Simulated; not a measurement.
# Angle-resolved view of graphene on HfS2, part 3 of 3

On which sheet do the band edges of graphene on HfS2 lie? Spin–orbit coupling is left out of the bands unless a step names it.

DFT, PBE, plane-wave PAW, default files, scalar-relativistic.

So far, work function, upper face (eV): step 2 (relaxing the atoms) 4.20; step 3 (effective bands) 4.39.

## 4. Unfolding onto the lower sheet

The supercell folds the bands of 4 small cells together. Projecting each state on the small cell's wave vectors undoes that and gives the initial-state part of what angle-resolved photoemission maps, without matrix elements.

input.yaml reads:

```yaml
crystal:
  lattice:
    - [7.32366418, 0.0, 0.0]
    - [-3.66183209, 6.3424792287, 0.0]
    - [0.0, 0.0, 20.2088062316]
  atoms:
    - { symbol: C, position: [0.111139904, 0.2222798081, 0.6541103913] }
    - { symbol: C, position: [0.1110564534, 0.5555282267, 0.6539796973] }
    - { symbol: C, position: [0.111139904, 0.888860096, 0.6541103913] }
    - { symbol: C, position: [0.4443405039, 0.2221702519, 0.6536333172] }
    - { symbol: C, position: [0.4444717733, 0.5555282267, 0.6539796973] }
    - { symbol: C, position: [0.4444717733, 0.8889435466, 0.6539796973] }
    - { symbol: C, position: [0.7778297481, 0.2221702519, 0.6536333172] }
    - { symbol: C, position: [0.7778297481, 0.5556594961, 0.6536333172] }
[... 18 atom lines left out ...]
    - { symbol: S, position: [0.3334847109, 0.1667423554, 0.3456137286] }
    - { symbol: S, position: [0.3333333333, 0.6666666667, 0.3457626249] }
    - { symbol: S, position: [0.8332576446, 0.1667423554, 0.3456137286] }
    - { symbol: S, position: [0.8332576446, 0.6665152891, 0.3456137286] }
kpoints:
  mp_grid: { grid: [6, 6, 1] }
scf:
  occupations: { method: fermi_dirac, width: 0.05 }
  n_extra_bands: 24
hamiltonian:
  xc: pbe
  pseudopotentials: { kind: paw }
output:
  forces: true
  write_potential: true
  volumetric_format: []
  eigenstates:
    kpoints:
      - [-0.33333333, -0.33333333, 0.0]
      - [-0.375, -0.375, 0.0]
      - [-0.41666667, -0.41666667, 0.0]
      - [-0.45833333, -0.45833333, 0.0]
      - [0.5, 0.5, 0.0]
      - [0.45833333, 0.45833333, 0.0]
      # [... 29 more points ...]
      - [-0.25, 0.5, 0.0]
      - [-0.29166667, -0.41666667, 0.0]
    e_range: [-6.0, 4.0]
    unfold:
      supercell_matrix: [[2, 0, 0], [0, 2, 0], [0, 0, 1]]
      layers: { axis: 3, edges: [0.00923, 0.570929, 0.990492] }
efield:
  axis: 3
  dipole_correction: true
```

Launch:

```
dft run input.yaml --threads 4 --pin off --max-ram 14336MiB --backend cpu --events-out ev --progress --plain --runs-dir out
```

Elapsed: 5.6 min, on 4 threads of Arm Neoverse V1, shared host; peak memory 4.6 GiB; 22 min of CPU time.

A(k,E), total over k along the path and E. Zero: top of the filled bands on the mesh.

Ten even steps from '0' (0.11 eV⁻¹) to '9' (4.54 eV⁻¹), each cell a mean:
```
000122101210001123111111111000
123432222200000113434555554321
543211134200000134663111123555
344322232221112344331000000133
333344432123332331002100001233
111123445553334310000110012211
000000011134543322100011122000
000000000000110011222224310000
000000000000000000001133200000
000000000000000000000110110000
000000000001210000000100010000
000001111124553211101000001000
000134433564235554331100001100
112454333332222324555444311211
445532233200000221233355654444
887434322100000132113433355688
766665432111111124446755567556
544654443345555433455554434665
576444433332223333343355566765
975445654211111234532125554579
455543211233233222332232233344
112321210001111001004665433311
```
Columns: k along the path (Å⁻¹) from 0 to 2.71; rows upwards: E (eV) from -5.70 to 3.36.

A(k,E), top over k along the path and E. Zero: top of the filled bands on the mesh.

Values in eV⁻¹, 12 rows by 16 columns, each cell a mean:
```
0.05 0.31 0.38 0.08 0.41 0.62 0.14 0.23 0.59 0.98 0.25 0.06 0.02 0.08 0.21 0.05
0.41 0.46 0.32 0.47 0.84 0.13 0.03 0.05 0.39 0.69 0.81 0.09 0.03 0.05 0.27 0.38
0.33 0.14 0.15 0.40 0.21 0.11 0.04 0.07 0.14 0.20 0.39 0.50 0.08 0.24 0.34 0.35
0.05 0.04 0.04 0.06 0.05 0.06 0.10 0.09 0.04 0.05 0.06 0.40 0.56 0.35 0.07 0.05
0.03 0.03 0.04 0.04 0.03 0.03 0.12 0.06 0.02 0.03 0.04 0.20 0.78 0.22 0.04 0.03
0.04 0.05 0.07 0.07 0.04 0.07 0.03 0.06 0.04 0.04 0.08 0.37 0.15 0.52 0.08 0.04
0.10 0.15 0.48 0.53 0.14 0.06 0.02 0.03 0.10 0.16 0.34 0.14 0.08 0.23 0.42 0.11
0.30 0.94 1.09 0.57 0.37 0.07 0.06 0.05 0.14 0.58 0.55 0.21 0.28 0.21 0.52 0.36
1.16 0.98 0.31 0.16 0.18 0.22 0.10 0.13 0.26 0.21 0.47 0.96 0.63 0.71 0.62 0.95
1.59 1.00 0.74 0.26 0.16 0.17 0.13 0.18 0.17 0.12 0.54 0.71 0.53 0.58 1.32 1.85
1.34 0.81 0.55 0.60 0.20 0.15 0.28 0.19 0.09 0.29 0.38 0.39 1.46 1.54 1.29 1.31
0.42 0.80 0.69 0.74 0.13 0.14 0.16 0.17 0.12 0.54 0.26 1.50 1.66 1.13 0.61 0.34
```
Columns: k along the path (Å⁻¹) from 0 to 2.71; rows upwards: E (eV) from -5.70 to 3.36.

A(k,E), bottom over k along the path and E. Zero: top of the filled bands on the mesh.

Ten even steps from '_' (0.07 eV⁻¹) to '@' (3.03 eV⁻¹), each cell a mean:
```
______..::::::....______________....____....::::::....______
::--======--==--..________________..::==**##%%%%%%##++==--::
%%**--::......::--::__________..--==**++==::::::::--++**##%%
----====--......::----::....--====++--..____________....::--
======++++++++----::--============..__________________::--==
....::::--==++##%%%%##++==++**==::__________________::--::..
____________....::::==**####++====--....__________::--______
______________________............::--==----::::--::________
______________________________________....::::::..__________
____________________________________________________________
____________________....--::..______________________________
____________..::::::==##%%%%++--::::..______________________
________..::--==++##@@**==++%%%%##++==--........____________
__..::::----::--==++==------====--==++**##**++++==::......__
======--::::--==----..__..__..----..::----++++**##**++======
@@%%**====++======..__________..--::....::::::::--++**##@@@@
--++**%%%%##++==--::....::....::--****++##########%%%%++==--
::::--++**++++++++++**##%%%%##++====****++++++++==--==++--::
--++++==----==++++++==--::--==++++====================++++--
@@##++==++######**--::........::==**++--::....::::::--==##@@
++++++====--....::--====----==--::::--==::..________..::==++
....::::..__________..........________..----......::----::..
```
Columns: k along the path (Å⁻¹) from 0 to 2.71; rows upwards: E (eV) from -5.70 to 3.36.

Peaks of A(k,E) at the labelled points: for each region the eleven nearest the zero at most, each over 6 % of that point's highest, and the highest may be left out; weight and spread sum the levels within three half widths or 0.3 eV, so near peaks share levels. Peaks of the spectral function, the first 40 of 49 rows:

```
point  weight on  E (eV)  A (1/eV)  weight near the peak  rms spread of levels (eV)
    K      total   -4.64     5.698                 4.334                      0.154
    K      total   -3.58     3.977                 3.609                      0.282
    K      total   -2.98     4.532                 3.786                      0.249
    K      total     1.5     2.016                 1.651                      0.185
    K      total    1.86      1.82                  3.64                      0.386
    K      total    2.36     3.411                 2.642                      0.219
    K        top   -5.48     0.302                 0.107                       0.14
    K        top   -4.58     2.328                 1.371                      0.034
    K        top   -3.58     2.978                 2.178                      0.118
    K        top   -2.92     0.775                 0.326                      0.073
    K        top    1.86     1.023                 0.651                       0.07
    K     bottom   -4.68     3.638                 2.963                      0.153
    K     bottom   -3.76     1.026                 0.443                       0.11
    K     bottom   -2.98     3.768                 2.654                      0.106
    K     bottom    1.48     1.758                 1.003                      0.025
    K     bottom    2.36     3.249                 1.991                      0.024
    Γ      total   -5.22      1.77                 1.266                      0.227
    Γ      total   -4.58     0.942                 0.381                      0.151
    Γ      total    -3.9     3.335                 2.055                      0.055
    Γ      total   -2.08     1.872                 1.007                      0.036
    Γ      total    -1.3     3.351                     2                          0
    Γ      total     0.8     3.372                 2.177                      0.147
    Γ      total    1.56     1.841                 0.999                          0
    Γ        top   -5.64      0.21                 0.136                      0.159
    Γ        top    -4.6     0.519                 0.379                       0.15
    Γ        top   -2.82     0.147                 0.088                      0.096
    Γ        top    0.26     0.296                 0.199                      0.089
    Γ     bottom   -5.22     1.645                 0.977                      0.016
    Γ     bottom    -3.9     3.256                 1.999                      0.006
    Γ     bottom   -2.08     1.818                 0.977                      0.004
    Γ     bottom    -1.3     3.334                 1.998                          0
    Γ     bottom     0.8     3.327                     2                      0.002
    Γ     bottom    1.56     1.804                 0.989                          0
    M      total   -5.66     3.765                 2.963                      0.152
    M      total    -4.6     3.311                 2.873                      0.224
    M      total   -4.16     2.558                 3.873                      0.396
    M      total   -3.62     2.845                 2.982                      0.302
    M      total   -2.44     3.296                 2.638                      0.177
    M      total    0.22     2.774                 2.267                      0.124
    M      total     2.8     3.209                     2                      0.011
```

From the Fermi level. Planar mean, electrostatic potential against z:

z (Å), planar mean, electrostatic potential (eV) and a bar from the least value:
```
        0        4.8 ##############################
        1        5.1 ##############################
        2        5.1 ##############################
        3        5.1 ##############################
        4        5.1 ##############################
        5        5.1 ##############################
        6        3.3 ############################
        7       -6.1 ##################
        8       -9.5 ###############
        9       -8.2 ################
       10       -5.4 ###################
       11        3.8 #############################
       12        3.3 ############################
       13      -23.6 
       14       -0.8 ########################
       15        4.2 #############################
       16        4.4 #############################
       17        4.4 #############################
       18        4.4 #############################
       19        4.4 #############################
       20        4.7 ##############################
```

Regions along c: top from 11.5 to 20.0 Å, bottom from 0.2 to 11.5 Å.

States with weight above 0.08 nearest the zero at K of the zone, within the window kept, -6.0 to 3.3 eV (levels that the program groups as degenerate share a row):

```
E (eV)  weight, total  weight, top  weight, bottom
 -3.53           0.85         0.81            0.04
 -3.05           1.00         0.01            0.99
 -2.97           0.98         0.07            0.92
 -2.85           0.95         0.24            0.71
  1.48           1.00         0.00            1.00
  1.84           0.21         0.21            0.00
  1.86           0.21         0.21            0.00
  1.87           0.21         0.21            0.00
  2.36           1.00         0.01            0.99
  2.37           1.00         0.00            1.00
```

States with weight above 0.08 nearest the zero at Γ of the zone, within the window kept, -6.0 to 3.3 eV (levels that the program groups as degenerate share a row):

```
E (eV)  weight, total  weight, top  weight, bottom
 -5.22           1.00         0.02            0.98
 -4.68           0.10         0.10            0.00
 -4.55           0.12         0.12            0.00
 -3.91           2.00         0.00            2.00
 -2.08           1.00         0.02            0.98
 -1.30           2.00         0.00            2.00
  0.24           0.10         0.10            0.00
  0.80           2.00         0.00            2.00
  1.57           1.00         0.01            0.99
```

States with weight above 0.08 nearest the zero at M of the zone, within the window kept, -6.0 to 3.3 eV (levels that the program groups as degenerate share a row):

```
E (eV)  weight, total  weight, top  weight, bottom
 -2.49           0.67         0.02            0.65
 -2.48           0.33         0.01            0.32
 -2.36           0.67         0.00            0.67
 -2.36           0.33         0.00            0.33
  0.00           0.66         0.14            0.52
  0.07           0.33         0.00            0.33
  0.24           0.63         0.63            0.01
  0.29           0.64         0.49            0.15
  2.79           0.33         0.00            0.33
  2.79           0.67         0.00            0.67
```

The largest force component on a free atom is 0.097 eV/Å. The relaxation held a dispersion term that this run leaves out, so the two needn't agree; the term doesn't enter the levels. The work function differs by 0.18 eV from that of the relaxation's coarser mesh, a measure of the mesh error.

## 5. Results

| Property | Result |
| --- | --- |
| least gap of the main run, on its meshes and path | under 0.05 eV or none |
| work function, upper face | 4.39 eV |
| strongest listed peak within 13 eV of the zero, at 21.2 eV | 3.6 eV binding, led by C 2p |
| Hf 5d centre of the filled part | -5.32 eV (2.7 states an atom) |

**Reading.** Graphene on HfS2 has no clear gap on its mesh. At 21.2 eV the valence spectrum has its highest listed peaks within 10.8 eV at 2.4 eV (C 2p), 3.6 eV (mixed, C 2p leading), 4.5 eV (C 2p), 5.2 eV (C 2p) and 5.9 eV (C 2p). At 1486.7 eV the valence spectrum has its highest listed peak within 20.9 eV at 13.1 eV (Hf 4f). The shell named is the one with most of the intensity, cross sections included, not always the one with most states there. In the main run, from 1486.7 eV towards hard X-rays the S 3s share grows by 14 points, as its cross section falls more slowly with photon energy than those of the shells it gains on. With unfolded onto the lower sheet's zone, the work function stays within 0.02 eV. The k-mesh shows a small opening between filled and empty bands, but along the path they come within 0.05 eV of each other or close in steeply between the sampled points, which is below what this mesh and smearing resolve, so no gap is quoted; energies count from the top of the filled bands on the mesh, a little under the Fermi level. Semilocal functionals put filled localised shells such as Hf 4f too near the top of the filled states. Spin–orbit coupling is left out, which matters for the heavy atoms here. Each sheet is strained by 0.6 % to share the cell, which shifts its band edges from those of the free sheet. Unfolded onto one sheet's zone, the other sheet's bands appear as copies of varying weight, since they don't share its period.

[Logs are printed without paths, hosts, clocks, repeated set-up lines and the standing remarks that a program may print on its own settings, such as how far it seeks lower states.]

[Hosts, paths, dates, database ids (printed as entryN), source tags and the programs' standing remarks are cut or masked in the printed files.]

[Maps of the electrostatic potential energy from the program leave out the sawtooth potential of an applied field or a dipole correction, so their vacuum need not be flat; work functions include it.]
